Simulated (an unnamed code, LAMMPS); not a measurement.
# Amorphous Cd12Hg24S36 (72 atoms): cost and accuracy of settings, part 2 of 4

One fixed geometry of amorphous Cd12Hg24S36 (72 atoms) is solved on a ladder of settings. A setting counts as converged where the r.m.s. difference of forces stays under 1 % of the r.m.s. force.

unnamed code; Kohn-Sham DFT, PBE, PAW (set soft_2, large core), plane waves.

The cell: 12 Cd, 24 Hg and 36 S. The quench rate of 1000 K/ps is many orders above laboratory rates. The network of bonds at the start is that of the classical potential that made the cell. Sampling is at Γ alone, for a cell whose shortest periodic width is 12 Å. No spin–orbit coupling is included.

So far. Step 3 (Plane-wave single point): The r.m.s. force component of 0.40 eV/Å and the pressure of -1.7 GPa set the scale for the differences below.

## (4) Spin polarised

Spin is switched on, but no starting moments are typed.

Input file input.yaml:

```yaml
crystal:
  lattice:
    - [12.3485, 0.0, 0.0]
    - [0.0, 12.3485, 0.0]
    - [0.0, 0.0, 12.3485]
  atoms:
    [... the 72 atom lines of step 3 ...]
kpoints:
  mp_grid: { grid: [1, 1, 1] }
hamiltonian:
  xc: pbe
  pseudopotentials: { kind: paw, core: large }
scf:
  occupations: { method: fermi_dirac, width: 0.025 }
output:
  forces: true
  stress: true
  populations: intrinsic
  dos:
    method: { smearing: { sigma: 0.1 } }
    de: 0.1
    projected: { site_lists: { Cd: [Cd], Hg: [Hg], S: [S] } }
  eigenvalues: true
magnetization:
  spin_polarized: true
```

The run is started by

```sh
$ dft run input.yaml --threads 4 --pin off --max-ram 8192MiB --backend cpu --events-out ev --progress --plain --runs-dir out
```

Numbers of over 12 decimals in the logs are rounded to 6 here.

Output:

```text
Engine: dft, aarch64-unknown-linux-gnu
Pseudopotentials: kind: paw
Pseudopotential: Cd, paw, valence charge 20, recommended cutoff 420 eV (normal), Cd.paw
Pseudopotential: Hg, paw, valence charge 12, recommended cutoff 420 eV (normal), Hg.paw#standard-large-core
Pseudopotential: S, paw, valence charge 6, recommended cutoff 420 eV (normal), S.paw
[... 5 lines on functional and potentials left out ...]
Crystal: 72 atoms, lattice volume = 1882.967 Å³
Basis set: ecut = 420 eV, 36785 PW (Γ), exchange–correlation on 180×180×180 points (8 copies of the dense FFT grid, shifted against one another)
Bands: 447, of which v1, the nominal top of the filled ones, is band 372 counted from 1 (371 counted from 0)
Symmetry: 1 space group operations
Space group: P1 (ITA 1), of the structure as read, at distance tolerance 1.2e-4 Å
k-points: 1
[... 7 lines on functional and potentials left out ...]
Initial density: superposition of atomic densities (chi_scale 0.1, normalization cell, long waves kept (reshape's long-wave potential 0.71 eV rms))
Initial wavefunctions: pseudopotential atomic-orbital guess
Functional: x = pbe(κ = 0.804, μ = 0.219515), c = pbe(β = 0.066725)
SCF iter   1: F=—  HF=-395750.849231 eV  |F-HF|=—  |Δ(HF+E_count)|=         —  Δρ=2.08e-2 (↑2.08e-2 ↓2.08e-2)  dr2=1.90e2  dr2_m=0.00e0  M=0.000 μB ∫|m|=0.000 μB  β_m=0.30  ethr=3.10e-3  ⟨swp⟩=7.0  Hψ=1931  notcnv=0  defer=16
preconditioner: auto → Kerker (q_TF=auto, 2.337 Å⁻¹)  [metal: Δε(μ)=0.034 eV  Ē_g=9.238 eV  σ=0.025 eV  W_gap=0.33  n_scr=436 (ndim 8)  ℏωp=21.8 eV  f_vac=0.041  D(μ)=37.18/eV (n_scr^D=202)]
spin=Collinear: Kerker preconditioning applied to the charge; magnetization (m = ρ↑ − ρ↓) channel mixes plain (no charge-response kernel on spin).
SCF iter   2: F=—  HF=-395740.034044 eV  |F-HF|=—  |Δ(HF+E_count)|=    1.08e1  Δρ=1.21e-2 (↑1.21e-2 ↓1.21e-2)  dr2=7.15e1  dr2_m=0.00e0  M=0.000 μB ∫|m|=0.000 μB  β_m=0.46  ethr=3.10e-3  ⟨swp⟩=2.0  Hψ=530  notcnv=0  defer=57
preconditioner: auto → Resta (q_TF=auto, 2.337 Å⁻¹)  ε∞=6.6  [insulator: Δε(μ)=0.064 eV  Ē_g=9.172 eV  σ=0.025 eV  W_gap=0.57  n_scr=436 (ndim 8)  ℏωp=21.8 eV  f_vac=0.042  D(μ)=30.77/eV (n_scr^D=170)  ε∞_Penn≈6.6]
spin=Collinear: Resta preconditioning applied to the charge; magnetization (m = ρ↑ − ρ↓) channel mixes plain (no charge-response kernel on spin).
SCF iter   3: F=—  HF=-395732.176826 eV  |F-HF|=—  |Δ(HF+E_count)|=    7.86e0  Δρ=6.74e-3 (↑6.74e-3 ↓6.74e-3)  dr2=1.97e1  dr2_m=0.00e0  M=0.000 μB ∫|m|=0.000 μB  β_m=0.47  ethr=3.10e-3  ⟨swp⟩=3.0  Hψ=1214  notcnv=0  defer=58
SCF iter   4: F=—  HF=-395730.600317 eV  |F-HF|=—  |Δ(HF+E_count)|=    1.58e0  Δρ=3.97e-3 (↑3.97e-3 ↓3.97e-3)  dr2=4.40e0  dr2_m=0.00e0  M=0.000 μB ∫|m|=0.000 μB  β_m=0.50  ethr=2.65e-3  ⟨swp⟩=3.0  Hψ=441  notcnv=0  defer=58
SCF iter   5: F=—  HF=-395730.110707 eV  |F-HF|=—  |Δ(HF+E_count)|=   4.90e-1  Δρ=2.71e-3 (↑2.71e-3 ↓2.71e-3)  dr2=1.98e0  dr2_m=0.00e0  M=0.000 μB ∫|m|=0.000 μB  β_m=0.49  ethr=5.91e-4  ⟨swp⟩=2.0  Hψ=528  notcnv=0  defer=58
SCF iter   6: F=—  HF=-395698.297608 eV  |F-HF|=—  |Δ(HF+E_count)|=    3.18e1  Δρ=2.29e-2 (↑2.05e-2 ↓2.29e-2)  dr2=1.19e1  dr2_m=7.31e0  M=44.113 μB ∫|m|=44.134 μB  ethr=2.66e-4  ⟨swp⟩=2.0  Hψ=462  notcnv=0  defer=58
Mixer restart at iter 6: flushing history
SCF iter   7: F=—  HF=-395725.324841 eV  |F-HF|=—  |Δ(HF+E_count)|=         —  Δρ=1.34e-2 (↑1.34e-2 ↓1.30e-2)  dr2=2.82e0  dr2_m=2.78e0  M=12.772 μB ∫|m|=14.416 μB  β_m=0.49  ethr=2.66e-4  ⟨swp⟩=5.0  Hψ=2122  notcnv=0  defer=110
SCF iter   8: F=—  HF=-395727.834517 eV  |F-HF|=—  |Δ(HF+E_count)|=    2.51e0  Δρ=9.29e-3 (↑9.29e-3 ↓9.12e-3)  dr2=2.18e0  dr2_m=1.35e0  M=8.722 μB ∫|m|=10.168 μB  β_m=0.63  ethr=2.66e-4  ⟨swp⟩=3.0  Hψ=1558  notcnv=0  defer=103
SCF iter   9: F=—  HF=-395729.315767 eV  |F-HF|=—  |Δ(HF+E_count)|=    1.48e0  Δρ=5.97e-3 (↑5.46e-3 ↓5.97e-3)  dr2=4.39e0  dr2_m=3.99e-1  M=6.701 μB ∫|m|=7.808 μB  β_m=0.65  ethr=2.66e-4  ⟨swp⟩=3.5  Hψ=1831  notcnv=0  defer=117
[...]
SCF iter  56: F=-395729.961571 eV  HF=-395729.961566 eV  |F-HF|=4.23e-6  |Δ(HF+E_count)|=   4.69e-6  Δρ=2.05e-5 (↑2.05e-5 ↓1.80e-5)  dr2=4.40e-6  dr2_m=6.06e-6  M=0.224 μB ∫|m|=1.349 μB  β_m=0.28  ethr=2.49e-10  ⟨swp⟩=2.0  Hψ=1434  notcnv=0  defer=116
SCF iter  57: F=-395729.961620 eV  HF=-395729.961615 eV  |F-HF|=5.06e-6  |Δ(HF+E_count)|=   4.83e-5  Δρ=1.65e-5 (↑1.65e-5 ↓1.55e-5)  dr2=6.11e-7  dr2_m=4.35e-6  M=0.168 μB ∫|m|=1.383 μB  β_m=0.71  ethr=2.49e-10  ⟨swp⟩=4.0  Hψ=2171  notcnv=0  defer=116
SCF iter  58: F=-395729.961664 eV  HF=-395729.961663 eV  |F-HF|=3.70e-8  |Δ(HF+E_count)|=   4.87e-5  Δρ=1.43e-5 (↑1.43e-5 ↓1.07e-5)  dr2=3.47e-6  dr2_m=2.55e-6  M=0.102 μB ∫|m|=1.424 μB  ethr=8.21e-11  ⟨swp⟩=8.5  Hψ=5186  notcnv=0
Mixer restart at iter 58: flushing history
iteration 58: the SCF's residuals had fallen too slowly under its mixing. It goes on by minimising its free energy, and can end on another state than longer mixing would; under `scf.algorithm: density_mixing` no SCF does so, but by `scf.convergence.dm_fallback`
SCF iter  59: F=—  HF=-395729.961688 eV  |F-HF|=—  |Δ(HF+E_count)|=   2.45e-5  Δρ=8.57e-6 (↑8.14e-6 ↓8.57e-6)  dr2=1.26e-6  dr2_m=1.12e-6  M=0.061 μB ∫|m|=1.440 μB  ethr=8.21e-11  ⟨swp⟩=3.0  Hψ=5232  notcnv=0
SCF iter  60: F=—  HF=-395729.961706 eV  |F-HF|=—  |Δ(HF+E_count)|=   1.81e-5  Δρ=3.03e-6 (↑2.86e-6 ↓3.03e-6)  dr2=1.51e-6  dr2_m=4.66e-8  M=-0.005 μB ∫|m|=1.467 μB  ethr=8.21e-11  ⟨swp⟩=3.0  Hψ=3431  notcnv=0
SCF iter  61: F=—  HF=-395729.961706 eV  |F-HF|=—  |Δ(HF+E_count)|=   1.43e-7  Δρ=1.01e-6 (↑1.01e-6 ↓9.18e-7)  dr2=4.82e-7  dr2_m=2.11e-9  M=-0.011 μB ∫|m|=1.471 μB  ethr=8.21e-11  ⟨swp⟩=1.0  Hψ=2436  notcnv=0
SCF iter  62: F=—  HF=-395729.961706 eV  |F-HF|=—  |Δ(HF+E_count)|=   3.30e-8  Δρ=3.75e-7 (↑3.75e-7 ↓2.35e-7)  dr2=3.52e-8  dr2_m=5.69e-10  M=-0.011 μB ∫|m|=1.471 μB  ethr=1.34e-11  ⟨swp⟩=2.0  Hψ=2143  notcnv=0
SCF iter  63: F=-395729.961706 eV  HF=-395729.961706 eV  |F-HF|=2.74e-9  |Δ(HF+E_count)|=   3.49e-9  Δρ=1.14e-7 (↑1.14e-7 ↓1.00e-7)  dr2=3.10e-9  dr2_m=9.71e-11  M=-0.012 μB ∫|m|=1.471 μB  ethr=4.73e-12  ⟨swp⟩=1.0  Hψ=2427  notcnv=0
SCF iter  64: F=-395729.961706 eV  HF=-395729.961706 eV  |F-HF|=2.74e-9  |Δ(HF+E_count)|=  5.82e-11  Δρ=1.14e-7 (↑1.14e-7 ↓1.00e-7)  dr2=3.10e-9  dr2_m=9.72e-11  M=-0.012 μB ∫|m|=1.471 μB  ethr=1.00e-12  ⟨swp⟩=1.0  Hψ=2451  notcnv=0
SCF 1 converged in 64 iterations: F = -395729.961706 eV  dr2 = 3.10e-9
[...]
```

Wall time 13 min (4 threads of Arm Neoverse V1, shared host); peak memory 5.2 GiB.

The run was cut off at the time limit after its SCF cycle had converged; no result of it is taken.

## (5) Cutoff 500 eV

The basis is enlarged, to see how much basis error the reference still holds. It goes from 420 to 500 eV.

input.yaml: that of step 4 with these lines changed.

```diff
@@ -23,3 +23,3 @@
   eigenvalues: true
-magnetization:
-  spin_polarized: true
+basis:
+  ecutwfc: "500 eV"
```

Output:

```text
[...]
Crystal: 72 atoms, lattice volume = 1882.967 Å³
Basis set: ecut = 500 eV, 47833 PW (Γ), exchange–correlation on 192×192×192 points (8 copies of the dense FFT grid, shifted against one another)
Bands: 447, of which v1, the nominal top of the filled ones, is band 372 counted from 1 (371 counted from 0)
Symmetry: 1 space group operations
[...]
k-points: 1
[...]
SCF iter   1: F=—  HF=-395750.902866 eV  |F-HF|=—  |Δ(HF+E_count)|=         —  Δρ=4.15e-2  dr2=1.90e2  ethr=3.10e-3  ⟨swp⟩=7.0  Hψ=1941  notcnv=0  defer=19
[...]
SCF iter  13: F=—  HF=-395730.026445 eV  |F-HF|=—  |Δ(HF+E_count)|=   2.30e-7  Δρ=2.60e-6  dr2=2.82e-7  ethr=2.88e-10  ⟨swp⟩=2.0  Hψ=661  notcnv=0  defer=58
SCF iter  14: F=-395730.026445 eV  HF=-395730.026445 eV  |F-HF|=4.11e-8  |Δ(HF+E_count)|=   1.56e-8  Δρ=1.16e-6  dr2=5.75e-8  ethr=1.34e-11  ⟨swp⟩=11.0  Hψ=2257  notcnv=0
SCF 1 converged in 14 iterations: F = -395730.026445 eV  dr2 = 5.75e-8
[...]
SCF converged after 14 iterations
Free energy (F): -395730.026445 eV
[...]
Internal energy: -395729.943485 eV  (E = F + TS)
E sigma→0 (E₀):  -395729.984965 eV
Entropy (-TS):   -0.082960 eV (-1.152 meV/atom)
Fermi energy:    6.638020 eV
[...]
Σ components = -395730.026445   (vs F -395730.026445, Δ=0.00e0)
--- Forces (eV/Å), atoms counted from 1 ---
  atom   1  Cd    -0.28245608    -0.56469787     0.48133019
  atom   2  Cd     0.22454766     0.25123467     0.38880230
  atom   3  Cd     0.21355953    -0.12328305     0.40191672
  atom   4  Cd     0.30571887    -0.17115194    -0.14826390
[...]
atom  72  S     -0.76400262    -0.31347094    -0.12008183
  max |Σ_I F_I| component: 5.98e-5 eV/Å
--- Stress (GPa, compression-positive) ---
       -1.323459       0.637188      -0.056474
        0.637188      -2.803868       0.001214
       -0.056474       0.001214      -0.987268
  P = ⅓ Tr σ = -1.7049 GPa (-17.049 kbar)
--- Band table (eV) ---
[...]
--- intrinsic populations: 72 sites ---
  site symbol       q [e]
     0     Cd     18.9318
     1     Cd     18.7716
     2     Cd     18.7729
[...]
71      S      6.8893
  spilling = 0.000000 (of n_electrons = 744.000000)
```

It took 57 s on 4 threads; peak memory 3.3 GiB; 3.6 min of CPU time.

Forces differ from the reference by 0.17 meV/Å r.m.s., 0.044 % of their size, well within a tolerance of 1 %; the energy by -0.92 meV/atom.

## (6) Functional r2SCAN (small core, 500 eV)

The meta-GGA r2SCAN uses the kinetic energy density as well as the density and its gradient. Besides, the potentials change from large to small cores and the cutoff goes from 420 to 500 eV.

This step: Kohn-Sham DFT, r2SCAN, PAW (set soft_2), plane waves (unnamed code).

input.yaml, the sections that differ from step 5:

```yaml
hamiltonian:
  xc: r2scan
output:
  forces: true
  stress: true
  populations: true
  dos:
    method: { smearing: { sigma: 0.1 } }
    de: 0.1
    projected: { site_lists: { Cd: [Cd], Hg: [Hg], S: [S] } }
  eigenvalues: true
# crystal, kpoints, scf: as in step 5
# basis: removed
```

Output:

```text
[...]
Crystal: 72 atoms, lattice volume = 1882.967 Å³
Basis set: ecut = 500 eV, 47833 PW (Γ), exchange–correlation on 384×384×384 points (64 copies of the dense FFT grid, shifted against one another)
Bands: 562, of which v1, the nominal top of the filled ones, is band 468 counted from 1 (467 counted from 0)
Symmetry: 1 space group operations
[...]
k-points: 1
[...]
SCF iter   1: F=—  HF=-463688.502444 eV  |F-HF|=—  |Δ(HF+E_count)|=         —  Δρ=8.40e-3  dr2=1.80e0  dr2_τ=6.03e-1  ethr=1.77e-3  ⟨swp⟩=6.0  Hψ=2003  notcnv=0  defer=22
[...]
SCF iter  11: F=—  HF=-463688.483160 eV  |F-HF|=—  |Δ(HF+E_count)|=   7.11e-8  Δρ=2.20e-6  dr2=2.19e-7  dr2_τ=4.88e-9  ethr=8.85e-11  ⟨swp⟩=2.0  Hψ=784  notcnv=0  defer=77
SCF iter  12: F=-463688.483160 eV  HF=-463688.483160 eV  |F-HF|=4.34e-8  |Δ(HF+E_count)|=   2.00e-8  Δρ=1.15e-6  dr2=5.75e-8  dr2_τ=1.70e-9  ethr=1.07e-11  ⟨swp⟩=10.0  Hψ=2376  notcnv=0
SCF 1 converged in 12 iterations: F = -463688.483160 eV  dr2 = 5.75e-8
[...]
SCF converged after 12 iterations
Free energy (F): -463688.483160 eV
[...]
Internal energy: -463688.409348 eV  (E = F + TS)
E sigma→0 (E₀):  -463688.446254 eV
Entropy (-TS):   -0.073812 eV (-1.025 meV/atom)
Fermi energy:    7.489978 eV
[...]
Σ components = -463688.483160   (vs F -463688.483160, Δ=0.00e0)
--- Forces (eV/Å), atoms counted from 1 ---
  atom   1  Cd    -0.23547884    -0.64835987     0.47615704
  atom   2  Cd     0.25970310     0.26690951     0.38721248
  atom   3  Cd     0.22434921    -0.13629165     0.40258656
  atom   4  Cd     0.35302551    -0.19019088    -0.18690501
[...]
atom  72  S     -0.78643261    -0.44934818    -0.27849880
  max |Σ_I F_I| component: 1.02e-4 eV/Å
--- Stress (GPa, compression-positive) ---
       -2.805493       0.725669      -0.068261
        0.725669      -4.456102       0.040123
       -0.068261       0.040123      -2.440550
  P = ⅓ Tr σ = -3.2340 GPa (-32.340 kbar)
--- Band table (eV) ---
[...]
--- Löwdin populations: 72 sites ---
  site symbol       q [e]
     0     Cd     18.8610
     1     Cd     18.7088
     2     Cd     18.7111
[...]
71      S      6.7451
  spilling = 0.007797 (of n_electrons = 936.000000)
```

Run time: 2 min. Hardware: 4 threads; peak memory 5.9 GiB.

Keys that differ from the reference: hamiltonian.pseudopotentials.core removed, hamiltonian.pseudopotentials.kind removed and hamiltonian.xc = "r2scan".

Forces differ from the reference by 89 meV/Å r.m.s., 22 % of their size; the pressure by -1.5 GPa. It took 2 min and 12 cycles; the reference's time can't be set against it, since the two runs asked for unlike analyses.

## (7) Support functions low

The cell is solved in localised support functions.

This step: Kohn-Sham DFT, PBE, PAW (set soft_2, large core), localised support functions (low) (unnamed code).

input.yaml, the sections that differ from step 6:

```yaml
hamiltonian:
  xc: pbe
  pseudopotentials: { kind: paw, core: large }
scf:
  occupations: { method: fermi_dirac, width: 0.025 }
  eigensolver: { kind: { support_functions: { accuracy: low } } }
  max_iter: 150
output:
  forces: true
  stress: true
  populations: true
  dos:
    method: { smearing: { sigma: 0.08 } }
    de: 0.1
    projected: { site_lists: { Cd: [Cd], Hg: [Hg], S: [S] } }
  eigenvalues: true
# crystal, kpoints: as in step 6
```

Output:

```text
Warning: scf.eigensolver.kind.support_functions: disabling space-group detection — the functions' gradient is summed over unrotated k-points, so no spatial operation reduces the k-mesh or symmetrises the density; time reversal is kept, so that k and −k are solved as one point where they differ and the mesh holds both, and exact exchange and, on two spinor components, a DFT+U term hold to it where the run has them: [...]
settings of this run that can trade accuracy for cost: scf.eigensolver.kind.support_functions; scf.eigensolver.kind.support_functions.accuracy: low [...]
[...]
Crystal: 72 atoms, lattice volume = 1882.967 Å³
Basis set: ecut = 420 eV, 36785 PW (Γ), exchange–correlation on 180×180×180 points (8 copies of the dense FFT grid, shifted against one another)
Bands: 447, of which v1, the nominal top of the filled ones, is band 372 counted from 1 (371 counted from 0)
Symmetry: 1 space group operations
k-points: 1
[...]
SCF iter   1: F=—  HF=-395692.047597 eV  |F-HF|=—  |Δ(HF+E_count)|=         —  Δρ=4.73e-2  dr2=1.68e2  ethr=1.00e-1
[...]
SCF iter  15: F=—  HF=-395729.977046 eV  |F-HF|=—  |Δ(HF+E_count)|=   7.72e-3  Δρ=1.95e-5  dr2=2.14e-5  ethr=1.08e-8  κ⁻¹=1.5e-4(r=7)
SCF iter  16: F=-395729.979959 eV  HF=-395729.979964 eV  |F-HF|=5.11e-6  |Δ(HF+E_count)|=   2.92e-3  Δρ=1.21e-5  dr2=1.11e-5  ethr=2.88e-9
SCF 1 converged in 16 iterations: F = -395730.057579 eV  dr2 = 1.11e-5
[...]
output.dos: on the support functions the solved levels are converged up to 3.976 eV from the Fermi level, so that the curves end at 3.471 eV, below the run's highest bands: a larger scf.n_extra_bands or scf.max_iter (beside forces or a stress its default or more) can extend them
SCF converged after 16 iterations
Stability not checked: this state was not tested for a lower state beside it, because the mixer in use, unlike msr1, does not test its closes by its own steps (another_mixer; see scf.mixing.algorithm and scf.lower_state_search)
Free energy (F): -395730.057579 eV
[...]
Internal energy: -395729.975399 eV  (E = F + TS)
E sigma→0 (E₀):  -395730.016489 eV
Entropy (-TS):   -0.082179 eV (-1.141 meV/atom)
Fermi energy:    6.639024 eV
[...]
Σ components = -395730.057579   (vs F -395730.057579, Δ=0.00e0)
--- Forces (eV/Å), atoms counted from 1 ---
  atom   1  Cd    -0.28182525    -0.56469344     0.48103147
  atom   2  Cd     0.22469093     0.25043093     0.38859826
  atom   3  Cd     0.21412871    -0.12308637     0.40212121
  atom   4  Cd     0.30496012    -0.17122766    -0.14841873
[...]
atom  72  S     -0.76360526    -0.31470561    -0.12067169
  max |Σ_I F_I| component: 1.03e-3 eV/Å
--- Stress (GPa, compression-positive) ---
       -1.312278       0.637347      -0.057103
        0.637348      -2.792781       0.001646
       -0.057102       0.001646      -0.975562
  P = ⅓ Tr σ = -1.6935 GPa (-16.935 kbar)
--- Band table (eV) ---
[...]
--- Löwdin populations: 72 sites ---
  site symbol       q [e]
     0     Cd     18.9051
     1     Cd     18.7471
     2     Cd     18.7524
[...]
71      S      6.7268
  spilling = 0.009489 (of n_electrons = 744.000000)
[...]
```

The job ended after 3.5 min (4 threads; peak memory 3.4 GiB; 14 min of CPU time).

The program notes that the band table was not solved further than the SCF left it and it switched symmetry off.

Keys that differ from the reference: support_functions.accuracy = "low" and scf.max_iter = 150.

Forces differ from the reference by 0.84 meV/Å r.m.s., 0.21 % of their size, well within a tolerance of 1 %; the energy by -1.4 meV/atom. It took 3.5 min and 16 cycles; the reference's time can't be set against it, since the two runs asked for unlike analyses.

## (8) Functional BLYP

BLYP pairs Becke exchange with LYP correlation, a common choice for molecules and liquids; it tends to underbind solids.

This step: Kohn-Sham DFT, BLYP, PAW (set soft_2, large core), plane waves (unnamed code).

input.yaml, the sections that differ from step 7:

```yaml
hamiltonian:
  xc: blyp
  pseudopotentials: { kind: paw, core: large }
scf:
  occupations: { method: fermi_dirac, width: 0.025 }
output:
  forces: true
  stress: true
  populations: true
  dos:
    method: { smearing: { sigma: 0.15 } }
    de: 0.1
    projected: { site_lists: { Cd: [Cd], Hg: [Hg], S: [S] } }
  eigenvalues: true
# crystal, kpoints: as in step 7
```

Output:

```text
[...]
Crystal: 72 atoms, lattice volume = 1882.967 Å³
Basis set: ecut = 420 eV, 36785 PW (Γ), exchange–correlation on 180×180×180 points (8 copies of the dense FFT grid, shifted against one another)
Bands: 447, of which v1, the nominal top of the filled ones, is band 372 counted from 1 (371 counted from 0)
Symmetry: 1 space group operations
[...]
k-points: 1
[...]
SCF iter   1: F=—  HF=-396762.445265 eV  |F-HF|=—  |Δ(HF+E_count)|=         —  Δρ=4.11e-2  dr2=1.91e2  ethr=3.10e-3  ⟨swp⟩=6.0  Hψ=1616  notcnv=0  defer=12
[...]
SCF iter  13: F=—  HF=-396740.885611 eV  |F-HF|=—  |Δ(HF+E_count)|=   3.39e-7  Δρ=3.03e-6  dr2=4.12e-7  ethr=4.08e-10  ⟨swp⟩=2.0  Hψ=660  notcnv=0  defer=58
SCF iter  14: F=-396740.885611 eV  HF=-396740.885611 eV  |F-HF|=6.30e-8  |Δ(HF+E_count)|=   3.50e-8  Δρ=1.31e-6  dr2=7.97e-8  ethr=1.34e-11  ⟨swp⟩=12.0  Hψ=2114  notcnv=0
SCF 1 converged in 14 iterations: F = -396740.885611 eV  dr2 = 7.97e-8
[...]
SCF converged after 14 iterations
Free energy (F): -396740.885611 eV
[...]
Internal energy: -396740.802729 eV  (E = F + TS)
E sigma→0 (E₀):  -396740.844170 eV
Entropy (-TS):   -0.082882 eV (-1.151 meV/atom)
Fermi energy:    6.984720 eV
[...]
Σ components = -396740.885611   (vs F -396740.885611, Δ=0.00e0)
--- Forces (eV/Å), atoms counted from 1 ---
  atom   1  Cd    -0.24726234    -0.51875038     0.48546444
  atom   2  Cd     0.19361285     0.28702055     0.41858805
  atom   3  Cd     0.18282133    -0.08971936     0.45729485
  atom   4  Cd     0.21742496    -0.13613630    -0.16942968
[...]
atom  72  S     -0.79160143    -0.15589138    -0.00023378
  max |Σ_I F_I| component: 5.63e-5 eV/Å
--- Stress (GPa, compression-positive) ---
        2.234122       0.626784      -0.066638
        0.626784       0.860983      -0.032632
       -0.066638      -0.032632       2.538758
  P = ⅓ Tr σ = 1.8780 GPa (18.780 kbar)
--- Band table (eV) ---
[...]
--- Löwdin populations: 72 sites ---
  site symbol       q [e]
     0     Cd     18.9148
     1     Cd     18.7538
     2     Cd     18.7609
[...]
71      S      6.7255
  spilling = 0.008971 (of n_electrons = 744.000000)
```

The job ended after 46 s (4 threads; peak memory 2.7 GiB).

Forces differ from the reference by 82 meV/Å r.m.s., 21 % of their size; the pressure by +3.6 GPa.

[end of part 2 of 4]

[Logs are printed without paths, hosts, clocks, repeated set-up lines and the standing remarks that a program may print on its own settings, such as how far it seeks lower states.]

[Hosts, paths, dates, database ids (printed as entryN), source tags and the programs' standing remarks are cut or masked in the printed files.]
